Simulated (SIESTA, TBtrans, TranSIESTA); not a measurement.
# Transport through 11 atomic layers of CdS(001), S-terminated, between Au(100) leads (relaxed at zero bias, lead layers held), part 4 of 4

Which level of theory is enough for the transmission of 11 atomic layers of CdS(001), S-terminated, between Au(100) leads (relaxed at zero bias, lead layers held)? The current runs along the third cell vector; the first and last atoms are layers of the leads.

SIESTA 5.4.2, TranSIESTA 5.4.2 and TBtrans 5.4.2; PBE, numerical atomic orbitals (DZP), PseudoDojo norm-conserving files converted to PSML; other levels are named step by step (the session's first sound run).

So far, conductance (G₀): step 5 (transmission at zero bias) 0.00248; step 7 (case periodic cell) 0.00175; step 9 (case basis SZP, periodic cell) 8.1e-4.

### Step 10. Self-consistent junction, 0 V, case functional LDA, periodic cell

This step: LDA, numerical atomic orbitals (DZP), PseudoDojo norm-conserving files converted to PSML; periodic run of the junction (SIESTA 5.4.2).

Changed here: functional LDA, periodic cell. The functional moves the levels of the channel against the Fermi level. The electrode was run again at this level first.

The input, DEV.fdf:

```
SystemLabel DEV
NumberOfAtoms 37
NumberOfSpecies 3
%block ChemicalSpeciesLabel
  1 79 Au
  2 16 S
  3 48 Cd
%endblock ChemicalSpeciesLabel
LatticeConstant 1.0 Ang
%block LatticeVectors
  4.170000 0.000000 0.000000
  0.000000 4.170000 0.000000
  0.000000 0.000000 42.688548
%endblock LatticeVectors
AtomicCoordinatesFormat Ang
%block AtomicCoordinatesAndAtomicSpecies
  0.000000 0.000000 1.042500 1
  2.085000 2.085000 1.042500 1
  2.085000 0.000000 3.127500 1
  0.000000 2.085000 3.127500 1
  0.000000 0.000000 5.212500 1
  2.085000 2.085000 5.212500 1
  2.085000 0.000000 7.297500 1
  0.000000 2.085000 7.297500 1
  0.000000 -0.000000 9.315705 1
  2.085000 2.085000 9.306811 1
  2.085000 0.000000 11.224932 1
  0.000000 2.085000 11.410856 1
  0.000000 0.000000 13.040058 2
  2.085000 -0.000000 14.509921 3
  2.085000 2.085000 15.948758 2
  0.000000 2.085000 17.394057 3
  0.000000 0.000000 18.842870 2
  2.085000 0.000000 20.302286 3
  2.085000 2.085000 21.761109 2
  -0.000000 2.085000 23.210321 3
  -0.000000 -0.000000 24.655261 2
  2.085000 0.000000 26.098047 3
  2.085000 2.085000 27.572979 2
  2.085000 0.000000 29.407642 1
  0.000000 2.085000 29.213311 1
  -0.000000 0.000000 31.347701 1
  2.085000 2.085000 31.335503 1
  2.085000 -0.000000 33.365345 1
  -0.000000 2.085000 33.369387 1
  0.000000 0.000000 35.391048 1
  2.085000 2.085000 35.391048 1
  2.085000 0.000000 37.476048 1
  0.000000 2.085000 37.476048 1
  0.000000 0.000000 39.561048 1
  2.085000 2.085000 39.561048 1
  2.085000 0.000000 41.646048 1
  0.000000 2.085000 41.646048 1
%endblock AtomicCoordinatesAndAtomicSpecies
XC.Functional LDA
XC.Authors PW92
PAO.BasisSize DZP
PAO.EnergyShift 0.01 Ry
PAO.SplitNorm 0.15
Mesh.Cutoff 300 Ry
ElectronicTemperature 300 K
Spin non-polarized
MaxSCFIterations 200
SCF.MustConverge true
SCF.DM.Tolerance 0.0001
SCF.H.Tolerance 0.001 eV
SCF.Mixer.Method Pulay
SCF.Mixer.Weight 0.05
SCF.Mixer.History 10
WriteMullikenPop 1
%block kgrid.MonkhorstPack
  6 0 0 0.0
  0 6 0 0.0
  0 0 2 0.0
%endblock kgrid.MonkhorstPack
%block TS.Elecs
  Left
  Right
%endblock TS.Elecs
%block TS.Elec.Left
  HS ELEC.TSHS
  DM-init bulk
  chemical-potential Left
  semi-inf-direction -A3
  electrode-position 1
  bulk true
  Eta 0.0001 eV
  Out-of-core true
  tbt.Out-of-core false
%endblock TS.Elec.Left
%block TS.Elec.Right
  HS ELEC.TSHS
  DM-init bulk
  chemical-potential Right
  semi-inf-direction +A3
  electrode-position end -1
  bulk true
  Eta 0.0001 eV
  Out-of-core true
  tbt.Out-of-core false
%endblock TS.Elec.Right
%block TS.ChemPots
  Left
  Right
%endblock TS.ChemPots
%block TS.ChemPot.Left
  mu V/2
  contour.eq
    begin
      C-Left
      T-Left
    end
%endblock TS.ChemPot.Left
%block TS.Contour.C-Left
  part circle
  from -130.0 eV + V/2 to -10 kT + V/2
  points 40
  method g-legendre
%endblock TS.Contour.C-Left
%block TS.Contour.T-Left
  part tail
  from prev to inf
  points 10
  method g-fermi
%endblock TS.Contour.T-Left
%block TS.ChemPot.Right
  mu -V/2
  contour.eq
    begin
      C-Right
      T-Right
    end
%endblock TS.ChemPot.Right
%block TS.Contour.C-Right
  part circle
  from -130.0 eV - V/2 to -10 kT - V/2
  points 40
  method g-legendre
%endblock TS.Contour.C-Right
%block TS.Contour.T-Right
  part tail
  from prev to inf
  points 10
  method g-fermi
%endblock TS.Contour.T-Right
TS.Elecs.Neglect.Principal true
TS.Contours.Eq.Pole 2.5 eV
%block TS.Contours.nEq
  neq
%endblock TS.Contours.nEq
%block TS.Contour.nEq.neq
  part line
  from -|V|/2 - 5 kT to |V|/2 + 5 kT
  delta 0.02 eV
  method mid-rule
%endblock TS.Contour.nEq.neq
Diag.ParallelOverK true
SaveElectrostaticPotential true
DM.UseSaveDM true
SolutionMethod diagon
TS.HS.Save true
```

Command:

```
OMP_NUM_THREADS=1 mpirun -n 4 siesta DEV.fdf > lda.scf0.out
```

What it wrote:

```text
[...]
initatomlists: Number of atoms, orbitals, and projectors:     37   667   848
siesta: k-grid: Number of k-points = 46
Attempting to read DM from file... Failed...
InitMesh: MESH = 48 x 48 x 450 = 1036800
[...]
iscf     Eharris(eV)        E_KS(eV)     FreeEng(eV)     dDmax    Ef(eV) dHmax(eV)
[...]
scf:   24  -130008.311598  -130008.311596  -130008.336394  0.000086 -2.523612  0.002815
   scf:   25  -130008.311603  -130008.311599  -130008.336396  0.000121 -2.523810  0.001975
   scf:   26  -130008.311601  -130008.311600  -130008.336396  0.000051 -2.524007  0.001353
   scf:   27  -130008.311601  -130008.311600  -130008.336397  0.000025 -2.524157  0.000975
[...]
SCF Convergence by DM+H criterion
max |DM_out - DM_in|         :     0.0000254192
max |H_out - H_in|      (eV) :     0.0009749873
SCF cycle converged after 27 iterations
siesta:         Total = -130008.311600
siesta:         Fermi =      -2.524157
Job completed
```

The job ended after 7.1 min (4 MPI ranks of Arm Neoverse V2, shared host; peak memory 1.3 GiB).

Counted from each run's Fermi level, the end layer's on-site energies lie 0.018 eV from those of the bulk electrode, a small step on average. The largest force on an atom between the electrode layers is 0.32 eV/Å.

### Step 11. T(E) at 0 V, case functional LDA, periodic cell

This step: LDA, numerical atomic orbitals (DZP), PseudoDojo norm-conserving files converted to PSML; Hamiltonian of the periodic cell between leads' self-energies (TBtrans 5.4.2).

The input, TBT.fdf:

```
TS.Voltage 0 eV
TBT.HS DEV.TSHS
%block TBT.k
  12 0 0 0.0
  0 12 0 0.0
  0 0 1 0.0
%endblock TBT.k
%block TBT.Contour.line
  from -0.62 eV to 0.62 eV
  delta 0.04 eV
  method mid-rule
%endblock TBT.Contour.line
TBT.T.Bulk true
TBT.DOS.Gf true
TBT.T.Eig 0
TBT.Elecs.Eta 0.0001 eV
%include DEV.fdf
```

Command:

```
OMP_NUM_THREADS=1 mpirun -n 4 tbtrans TBT.fdf > lda.tbt0.out
```

What it wrote:

```text
[set-up: chosen lines alone; mixer, timer, moment and ruler lines and repeats of a warning are left out throughout]
                           *  WELCOME TO TBtrans  *
reinit: Reading from file TBT.fdf
reinit: System Label: DEV
tbt: Number of transport k-points = 74
tbt: Electronic temperature (reference)             =  300.0000 K
tbt: No applied bias
tbt:           >> Electrodes <<
tbt: >> Left
tbt:   Chemical shift                               =    0.000000 eV
tbt:   Electronic temperature                       =  300.000000 K
[...]
tbt:   Electronic temperature                       =  300.000000 K
tbt:   Electrode self-energy imaginary Eta          =  0.1000E-03 eV
ts:              >> TBtrans contour <<
 Left principal cell is perfect!
 Right principal cell is perfect!
Region (21): [A]-device
  [ 9 -- 29 ]
  [ 1 -- 8 ]
  [ 9 -- 14 ]
  [ 30 -- 37 ]
  [ 23 -- 29 ]
Region (5): [TRI] device region
tbt: [memory] sum of electrode and sparse: 9.502 MB
tbt: Estimated file size of DEV.TBT.nc: 5.872 MB
[...]
Currents (ensure entire Fermi function window):
Left -> Right, V [V] / I [A]:  0.00000     V /  0.00000     A
Left -> Right, V [V] / P [W]:  0.00000     V /  0.00000     W
```

It took 3.5 min on 4 MPI ranks; peak memory 0.22 GiB.

One spin. Transmission against energy, zero at the Fermi level:

| energy (eV) | transmission |
| --- | --- |
| -0.600 | 0.00350 |
| -0.560 | 0.00364 |
| -0.520 | 0.00314 |
| -0.480 | 0.00307 |
| -0.440 | 0.00292 |
| -0.400 | 0.00277 |
| -0.360 | 0.00269 |
| -0.320 | 0.00266 |
| -0.280 | 0.00265 |
| -0.240 | 0.00267 |
| -0.200 | 0.00272 |
| -0.160 | 0.00279 |
| -0.120 | 0.00289 |
| -0.080 | 0.00303 |
| -0.040 | 0.00321 |
| 0.000 | 0.00343 |
| 0.040 | 0.00370 |
| 0.080 | 0.00404 |
| 0.120 | 0.00446 |
| 0.160 | 0.00498 |
| 0.200 | 0.00562 |
| 0.240 | 0.00641 |
| 0.280 | 0.00740 |
| 0.320 | 0.00862 |
| 0.360 | 0.0101 |
| 0.400 | 0.0120 |
| 0.440 | 0.0142 |
| 0.480 | 0.0170 |
| 0.520 | 0.0202 |
| 0.560 | 0.0241 |
| 0.600 | 0.0288 |

The conductance is 0.00347 G0, 40 % over that of the case PBE, DZP. The thermopower is negative, since T(E) rises through the Fermi level. A single transverse k-point gives 47 % of T at the Fermi level, so the value hangs on the mesh. By hand: Mott's formula S = −(π²k²T/3e) d ln T/dE has the factor 7.33 µV/K × eV at 300 K; T(−0.05 eV) = 0.003164 and T(+0.05 eV) = 0.003788 give a slope of 1.80 per eV and S ≈ -13.2 µV/K, against -13.5 from the full integral. Per area that is a resistance of 0.647 Ω µm².

### Step 12. Self-consistent junction, 0 V

This step: PBE, numerical atomic orbitals (DZP), PseudoDojo norm-conserving files converted to PSML; periodic run of the junction (SIESTA 5.4.2).

 The transverse mesh named in this case acts in the transmission step alone.

DEV.fdf: that of step 10 with these lines changed.

```diff
@@ -54,4 +54,4 @@
 %endblock AtomicCoordinatesAndAtomicSpecies
-XC.Functional LDA
-XC.Authors PW92
+XC.Functional GGA
+XC.Authors PBE
 PAO.BasisSize DZP
```

Command:

```
OMP_NUM_THREADS=1 mpirun -n 4 siesta DEV.fdf > dense.scf0.out
```

What it wrote:

```text
[...]
initatomlists: Number of atoms, orbitals, and projectors:     37   667   848
siesta: k-grid: Number of k-points = 46
Attempting to read DM from file... Failed...
InitMesh: MESH = 48 x 48 x 450 = 1036800
[...]
iscf     Eharris(eV)        E_KS(eV)     FreeEng(eV)     dDmax    Ef(eV) dHmax(eV)
[...]
scf:   24  -130470.560379  -130470.560377  -130470.585403  0.000042 -2.134327  0.002115
   scf:   25  -130470.560378  -130470.560378  -130470.585403  0.000020 -2.134497  0.002179
   scf:   26  -130470.560380  -130470.560379  -130470.585404  0.000033 -2.134625  0.001691
   scf:   27  -130470.560388  -130470.560384  -130470.585406  0.000078 -2.134601  0.000499
[...]
SCF Convergence by DM+H criterion
max |DM_out - DM_in|         :     0.0000776120
max |H_out - H_in|      (eV) :     0.0004992639
SCF cycle converged after 27 iterations
siesta:         Total = -130470.560384
siesta:         Fermi =      -2.134601
Job completed
```

Run time: 6.6 min. Hardware: 4 MPI ranks; peak memory 1.3 GiB.

Counted from each run's Fermi level, the end layer's on-site energies lie 0.015 eV from those of the bulk electrode, a small step on average.

### Step 13. T(E) at 0 V

This step: PBE, numerical atomic orbitals (DZP), PseudoDojo norm-conserving files converted to PSML; Hamiltonian of the periodic cell between leads' self-energies (TBtrans 5.4.2).

TBT.fdf: that of step 11 with these lines changed.

```diff
@@ -3,4 +3,4 @@
 %block TBT.k
-  12 0 0 0.0
-  0 12 0 0.0
+  24 0 0 0.0
+  0 24 0 0.0
   0 0 1 0.0
```

Command:

```
OMP_NUM_THREADS=1 mpirun -n 4 tbtrans TBT.fdf > dense.tbt0.out
```

What it wrote:

```text
[set-up: chosen lines alone; mixer, timer, moment and ruler lines and repeats of a warning are left out throughout]
                           *  WELCOME TO TBtrans  *
reinit: Reading from file TBT.fdf
reinit: System Label: DEV
tbt: Number of transport k-points = 290
tbt: Electronic temperature (reference)             =  300.0000 K
tbt: No applied bias
tbt:           >> Electrodes <<
tbt: >> Left
tbt:   Chemical shift                               =    0.000000 eV
tbt:   Electronic temperature                       =  300.000000 K
[...]
tbt:   Electronic temperature                       =  300.000000 K
tbt:   Electrode self-energy imaginary Eta          =  0.1000E-03 eV
ts:              >> TBtrans contour <<
 Left principal cell is perfect!
 Right principal cell is perfect!
Region (21): [A]-device
  [ 9 -- 29 ]
  [ 1 -- 8 ]
  [ 9 -- 14 ]
  [ 30 -- 37 ]
  [ 23 -- 29 ]
Region (5): [TRI] device region
tbt: [memory] sum of electrode and sparse: 9.573 MB
tbt: Estimated file size of DEV.TBT.nc: 22.993 MB
[...]
Currents (ensure entire Fermi function window):
Left -> Right, V [V] / I [A]:  0.00000     V /  0.00000     A
Left -> Right, V [V] / P [W]:  0.00000     V /  0.00000     W
```

Run time: 14 min. Hardware: 4 MPI ranks; peak memory 0.22 GiB.

One spin. The transmission by energy, zero at the Fermi level:

energy (eV), transmission and a bar:
```
   -0.600     0.0019 #
   -0.560     0.0017 #
   -0.520     0.0017 #
   -0.480     0.0015 
   -0.440     0.0015 
   -0.400     0.0014 
   -0.360     0.0014 
   -0.320     0.0014 
   -0.280     0.0014 
   -0.240     0.0014 
   -0.200     0.0014 
   -0.160     0.0014 
   -0.120     0.0015 
   -0.080     0.0015 
   -0.040     0.0016 
    0.000     0.0017 #
    0.040     0.0018 #
    0.080     0.0019 #
    0.120     0.0021 ##
    0.160     0.0023 ##
    0.200     0.0026 ###
    0.240     0.0029 ###
    0.280     0.0033 ####
    0.320     0.0038 ######
    0.360     0.0045 #######
    0.400     0.0053 #########
    0.440     0.0064 ###########
    0.480     0.0078 ##############
    0.520     0.0096 ##################
    0.560     0.0119 ########################
    0.600     0.0148 ##############################
```

The conductance is 0.00168 G0, 32 % under that of the case PBE, DZP. The thermopower is negative, since T(E) rises through the Fermi level. Per area that is a resistance of 1.33 Ω µm².

### Step 14. The ladder of levels

This step: transmission of one junction over levels of basis, functional and code, with cost (SIESTA post-processed).

The levels are set side by side. They share one geometry, unless a row names other leads, so they differ by the settings that each row names.

Times from shared hosts. Ladder, by row:

| level | program | T at E_F, sum over listed spins | conductance (G0) | r.m.s. of T(E) from the first row | core-minutes, all zero-bias steps |
| --- | --- | --- | --- | --- | --- |
| PBE, DZP | TBtrans | 0.002457 | 0.002485 | 0 | 46.61 |
| periodic cell | TBtrans | 0.001737 | 0.001754 | 0.002519 | 42.11 |
| basis SZP, periodic cell | TBtrans | 8.02e-4 | 8.08e-4 | 0.00572 | 15.82 |
| functional LDA, periodic cell | TBtrans | 0.003429 | 0.003469 | 0.002667 | 43.15 |
| periodic cell, transverse k mesh 24×24 | TBtrans | 0.001666 | 0.001683 | 0.002458 | 81.75 |

1e-10 stands for smaller values and for energies where a level's lead has no channel. The transmission by energy, zero at the Fermi level:

| energy (eV) | PBE, DZP | periodic cell | basis SZP, periodic cell | functional LDA, periodic cell | periodic cell, transverse k mesh … |
| --- | --- | --- | --- | --- | --- |
| -0.600 | 0.00178 | 0.00198 | 0.00105 | 0.00350 | 0.00188 |
| -0.520 | 0.00170 | 0.00178 | 8.7e-4 | 0.00314 | 0.00168 |
| -0.440 | 0.00160 | 0.00154 | 7.8e-4 | 0.00292 | 0.00152 |
| -0.360 | 0.00160 | 0.00144 | 7.4e-4 | 0.00269 | 0.00139 |
| -0.240 | 0.00172 | 0.00142 | 7.1e-4 | 0.00267 | 0.00137 |
| -0.160 | 0.00188 | 0.00147 | 7.2e-4 | 0.00279 | 0.00141 |
| -0.080 | 0.00211 | 0.00157 | 7.5e-4 | 0.00303 | 0.00151 |
| 0.000 | 0.00246 | 0.00174 | 8.0e-4 | 0.00343 | 0.00167 |
| 0.080 | 0.00295 | 0.00200 | 8.8e-4 | 0.00404 | 0.00191 |
| 0.160 | 0.00367 | 0.00239 | 0.00100 | 0.00498 | 0.00230 |
| 0.240 | 0.00472 | 0.00298 | 0.00118 | 0.00641 | 0.00290 |
| 0.360 | 0.00739 | 0.00455 | 0.00159 | 0.0101 | 0.00449 |
| 0.440 | 0.0104 | 0.00642 | 0.00204 | 0.0142 | 0.00639 |
| 0.520 | 0.0148 | 0.00946 | 0.00275 | 0.0202 | 0.00957 |
| 0.600 | 0.0214 | 0.0142 | 0.00393 | 0.0288 | 0.0148 |

### Step 15. Results

```
conductance, PBE, DZP                                                                : 0.00248 G₀
conductance, periodic cell                                                           : 0.00175 G₀
conductance, basis SZP, periodic cell                                                : 8.1e-4 G₀
conductance, functional LDA, periodic cell                                           : 0.00347 G₀
conductance, periodic cell, transverse k mesh 24×24                                  : 0.00168 G₀
largest force component left on a free atom in the relaxation shown, at its settings : 0.0710 eV/Å
```

In words: The conductance is 0.00248 G0 by PBE, DZP and spans 8.1e-4 (basis SZP, periodic cell) to 0.00347 G0 (functional LDA, periodic cell) over the 5 levels of the ladder counted here; side tests aren't counted. So the choice decides the result. In the case PBE, DZP the junction passes 0.13 % of what the lead's channels allow, which is tunnelling. Among rungs that give a conductance the cost spans 16 to 82 core-minutes on shared hosts, where costs within about 30 % count as alike and the number of cycles enters too; no other level comes within 10 % of the conductance by PBE, DZP. T(E) is not on one transverse mesh throughout (12×12 and 24×24), so differences between cases hold the meshes' errors too. TranSIESTA warns that the electrodes have fewer than the 20 k-points along the current that it recommends. The first level has open boundaries; rungs on a periodic cell are best compared with each other, since against an open run the change of boundary enters too. The barrier is strained to the lead's lattice, with one termination and registry; semilocal functionals give it too small a gap. Spin-orbit coupling is left out. Of the session's 17 records, 4 are not shown: repeated electrode runs and relaxations, cycles of the same form as earlier ones, some side tests of settings, or summaries that rest on unsound runs.

[Logs are printed without paths, hosts, clocks, repeated set-up lines and the standing remarks that a program may print on its own settings, such as how far it seeks lower states.]

[Hosts, paths, dates, database ids (printed as entryN), source tags and the programs' standing remarks are cut or masked in the printed files.]

[The hand estimate by Mott's formula is printed only where it lies within 25 % of the full integral.]
